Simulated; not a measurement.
# SnCl2 monolayer (1T): relaxing the cell for a phonon run

Aim: bring SnCl2 monolayer (1T) to small forces and stress, as phonons need.

Calculated with an electronic-structure code; DFT LDA, scalar-relativistic, plane waves, PAW.

This is a report of a sequence of runs, with most program output left out.

**1. Set-up**

The cell holds 3 atoms: 1 Sn and 2 Cl. Cell: a = 4.050 Å, b = 4.050 Å, c = 20.000 Å, α = 90.0°, β = 90.0°, γ = 120.0°. Vacuum lies along c.

**2. A coarse first look**

A quick single point on a coarse mesh tells whether the cell has a gap and how far it is from rest, which sets the k mesh and smearing that follow.

The program solves this slab on a cell height of its own, 29.2 Å, in place of the one typed.

The input, input.yaml:

```yaml
crystal:
  lattice:
    - [4.05, 0.0, 0.0]
    - [-2.025, 3.5074, 0.0]
    - [0.0, 0.0, 20.0]
  atoms:
    - { symbol: Sn, position: [0.0, 0.0, 0.5] }
    - { symbol: Cl, position: [0.333333, 0.666667, 0.5675] }
    - { symbol: Cl, position: [0.666667, 0.333333, 0.4325] }
  periodic: [true, true, false]
kpoints:
  mp_grid: { grid: [6, 6, 1] }
hamiltonian:
  xc: lda
scf:
  occupations: { method: gaussian, width: 0.1 }
output:
  forces: true
  stress: true
  eigenvalues: true
```

Command:

```
$ dft run input.yaml --threads 8 --pin off --max-ram 14336MiB --backend cpu --events-out ev --progress --plain --runs-dir out
```

Run time: 0.52 s. Hardware: 8 threads of Intel Xeon 6975P-C (Granite Rapids), shared host; peak memory 0.71 GiB; 2.7 s of CPU time.

Numbers from this step:

* gap on the k-mesh: 1.584 eV
* direct gap on mesh: 2.856 eV
* area per atom: 4.735 Å²

The coarse mesh shows a gap of 1.58 eV.

**3. Rough relaxation**

A rough relaxation comes first, because large forces or stress need no tight tolerances yet.

The program solves this slab on a cell height of its own, 29.2 Å, in place of the one typed.

Changes to input.yaml since step 2:

```diff
@@ -20 +20,6 @@
   eigenvalues: true
+relax:
+  adjacent_minimum: "off"
+  f_tol: 0.05
+  max_steps: 80
+  cell: { stress_2d_tol: 0.02 }
```

Wall time 3.2 s (8 threads); peak memory 0.76 GiB; 20 s of CPU time.

Step by step:

```csv
step,energy less that of the first step (eV),largest force component (eV/Å),volume (Å³)
1,0.0000,0.9102,414.79
2,-0.1794,0.1325,423.65
3,-0.1837,0.0176,424.13
4,-0.1847,0.0022,426.63
5,-0.1855,0.0074,431.98
6,-0.1856,0.0017,432.57
7*,-0.1859,0.0014,432.57
```

Relaxation steps marked * repeat the geometry before them on a plane-wave basis chosen anew for their cell, so energy and pressure can jump there.

Forces are held to the 12 operations that the run works with; a distortion that breaks them can't arise in this run.

```csv
cell as run,before,after,change
a (Å),4.050,4.136,+2.1 %
b (Å),4.050,4.136,+2.1 %
```

The atoms that moved most (Å, along periodic axes as changes of fractional coordinates times the final cell, across vacuum about the mean position):

```csv
atom,dx,dy,dz,length
Cl2,0.000,0.000,0.138,0.138
Cl3,0.000,0.000,-0.138,0.138
```

The relaxed structure:

```xyz
3
Lattice="4.1359 0.0000 0.0000 -2.0680 3.5818 0.0000 0.0000 0.0000 29.2000" Properties=species:S:1:pos:R:3
Sn    0.0000    0.0000   10.0000
Cl    0.0000    2.3879   11.4876
Cl    2.0680    1.1939    8.5124
```

Numbers from this step:

```yaml
gap_on_the_k_mesh: 2.098 eV
direct_gap_on_mesh: 2.931 eV
area_per_atom: 4.938 Å²
```

The relaxation ends with a largest force component of 0.0014 eV/Å.

**4. Relaxation**

The cell and atoms are relaxed, since residual forces and stress would shift the frequencies.

The input, input.yaml:

```yaml
crystal:
  lattice:
    - [4.135916528, 0.0, 0.0]
    - [-2.067958264, 3.5818087812, 0.0]
    - [0.0, 0.0, 29.2]
  atoms:
    - { symbol: Sn, position: [0.0, 0.0, 0.3424657534] }
    - { symbol: Cl, position: [0.3333333333, 0.6666666667, 0.3934100814] }
    - { symbol: Cl, position: [0.6666666667, 0.3333333333, 0.2915214255] }
  periodic: [true, true, false]
kpoints:
  mp_grid: { grid: [9, 9, 1] }
hamiltonian:
  xc: lda
scf:
  occupations: { method: gaussian, width: 0.02 }
output:
  forces: true
  stress: true
  eigenvalues: true
relax:
  adjacent_minimum: "off"
  f_tol: 0.005
  max_steps: 80
  cell: { stress_2d_tol: 0.02 }
```

It took 1.5 s on 8 threads; peak memory 0.9 GiB.

Little changed from the start: no atom moved by 0.005 Å and no cell edge by 0.1 %.

**5. Relaxing to small forces for the phonons**

Phonons need a cell at rest on their own settings, so the relaxation is repeated with tight tolerances on forces and stress on the k mesh and occupations of the first response run.

input.yaml, the sections that differ from step 4:

```yaml
scf:
  occupations: { method: fixed }
output:
  forces: true
  stress: true
  eigenvalues: true
  write_density: true
  write_potential: true
  elf: true
  volumetric_format: npy
relax:
  adjacent_minimum: "off"
  f_tol: 0.001
  max_steps: 60
  cell: { stress_2d_tol: 0.002 }
# crystal, kpoints, hamiltonian: as in step 4
```

Wall time 2.8 s (8 threads); peak memory 0.94 GiB; 18 s of CPU time.

Little changed from the start: no atom moved by 0.005 Å and no cell edge by 0.1 %.

Numbers from this step:

```yaml
gap_on_the_k_mesh: 2.099 eV
```

Valence density in the ac plane at fractional y = 0.000, with atoms of Sn within 0.2 Å of it. It is the smooth field of the valence electrons, not physical close to the nuclei.

Ten steps, logarithmic in the rise over the least value, from '0' (0.00 × 1e0 e/Å³) to '9' (8.99 × 1e0 e/Å³), each cell a mean:
```
00000000000000
00000000000000
00000000000000
00000000000000
00000000000000
00000000000000
00000000000000
00000000000000
00000000000000
00000000000000
00000000000000
00000000000000
00000000000000
00000000000000
22111222221112
99642111113479
65322222222245
00001111110000
00000000000000
00000000000000
00000000000000
00000000000000
00000000000000
00000000000000
```
Columns run along a (4.1 Å), rows up along c (29.2 Å). Atoms in or near the plane, at fractional coordinates: Sn at (0.00, 0.34).

Electrostatic potential energy in the ac plane at fractional y = 0.000, with atoms of Sn within 0.2 Å of it. With pseudopotentials it is smooth inside the atoms' cores, unlike the true potential.

Ten even steps from '_' (-10 eV) to '@' (0 eV), each cell a mean:
```
@@@@@@@@@@@@@@@@@@@@@@@@@@@@
@@@@@@@@@@@@@@@@@@@@@@@@@@@@
@@@@@@@@@@@@@@@@@@@@@@@@@@@@
@@@@@@@@@@@@@@@@@@@@@@@@@@@@
@@@@@@@@@@@@@@@@@@@@@@@@@@@@
@@@@@@@@@@@@@@@@@@@@@@@@@@@@
@@@@@@@@@@@@@@@@@@@@@@@@@@@@
@@@@@@@@@@@@@@@@@@@@@@@@@@@@
@@@@@@@@@@@@@@@@@@@@@@@@@@@@
@@@@@@@@@@@@@@@@@@@@@@@@@@@@
@@@@@@@@@@@@@@@@@@@@@@@@@@@@
@@@@@@@@@@@@@@@@@@@@@@@@@@@@
@@@@@@@@@@@@@@@@@@@@@@@@@@@@
@@@@@@@@@@@@@@@@@@@@@@@@@@@@
--==++**####****####**++====
##**____::++####**==____..**
::..::--++**********==::..::
%%%%%%%%%%%%%%%%%%%%%%%%%%%%
@@@@@@@@@@@@@@@@@@@@@@@@@@@@
@@@@@@@@@@@@@@@@@@@@@@@@@@@@
@@@@@@@@@@@@@@@@@@@@@@@@@@@@
@@@@@@@@@@@@@@@@@@@@@@@@@@@@
@@@@@@@@@@@@@@@@@@@@@@@@@@@@
@@@@@@@@@@@@@@@@@@@@@@@@@@@@
```
Columns run along a (4.1 Å; values clipped at the 3rd and 97th percentile), rows up along c (29.2 Å). Atoms in or near the plane, at fractional coordinates: Sn at (0.00, 0.34).

ELF in the ac plane at fractional y = 0.000, with atoms of Sn within 0.2 Å of it. It is the smooth field of the valence electrons, not physical close to the nuclei.

Ten even steps from '_' (0.00) to '@' (0.68), each cell a mean:
```
____________________________
____________________________
____________________________
____________________________
____________________________
____________________________
____________________________
____________________________
____________________________
____________________________
____________________________
____________________________
____________________________
________::==++++++--..______
--::::::==##@@@@%%**--::::--
....====--::::::::::==++--..
====------==**##**==----====
______..==**%%%%%%**--..____
__________........__________
____________________________
____________________________
____________________________
____________________________
____________________________
```
Columns run along a (4.1 Å), rows up along c (29.2 Å). Atoms in or near the plane, at fractional coordinates: Sn at (0.00, 0.34).

The largest force component left is 0.016 meV/Å, within the tolerances set.

**6. What came out**

```json
{
 "space group after relaxation (within 0.01 Å)": "P-3m1",
 "lattice constant a": "4.136 Å",
 "lattice constant b": "4.136 Å",
 "area per atom": "4.94 Å²",
 "gap on the k-mesh": "2.10 eV"
}
```

**Reading.** The largest force component left is 0.016 meV/Å, within the tolerances set. The relaxation keeps the symmetry of its start, so it says nothing on stability against lower symmetry. Spin-orbit coupling is left out, which can matter for the heavy elements here. The starting cell was built on a prototype and not taken from a measurement.

[Logs are printed without paths, hosts, clocks, repeated set-up lines and the standing remarks that a program may print on its own settings, such as how far it seeks lower states.]

[Hosts, paths, dates, database ids (printed as entryN), source tags and the programs' standing remarks are cut or masked in the printed files.]
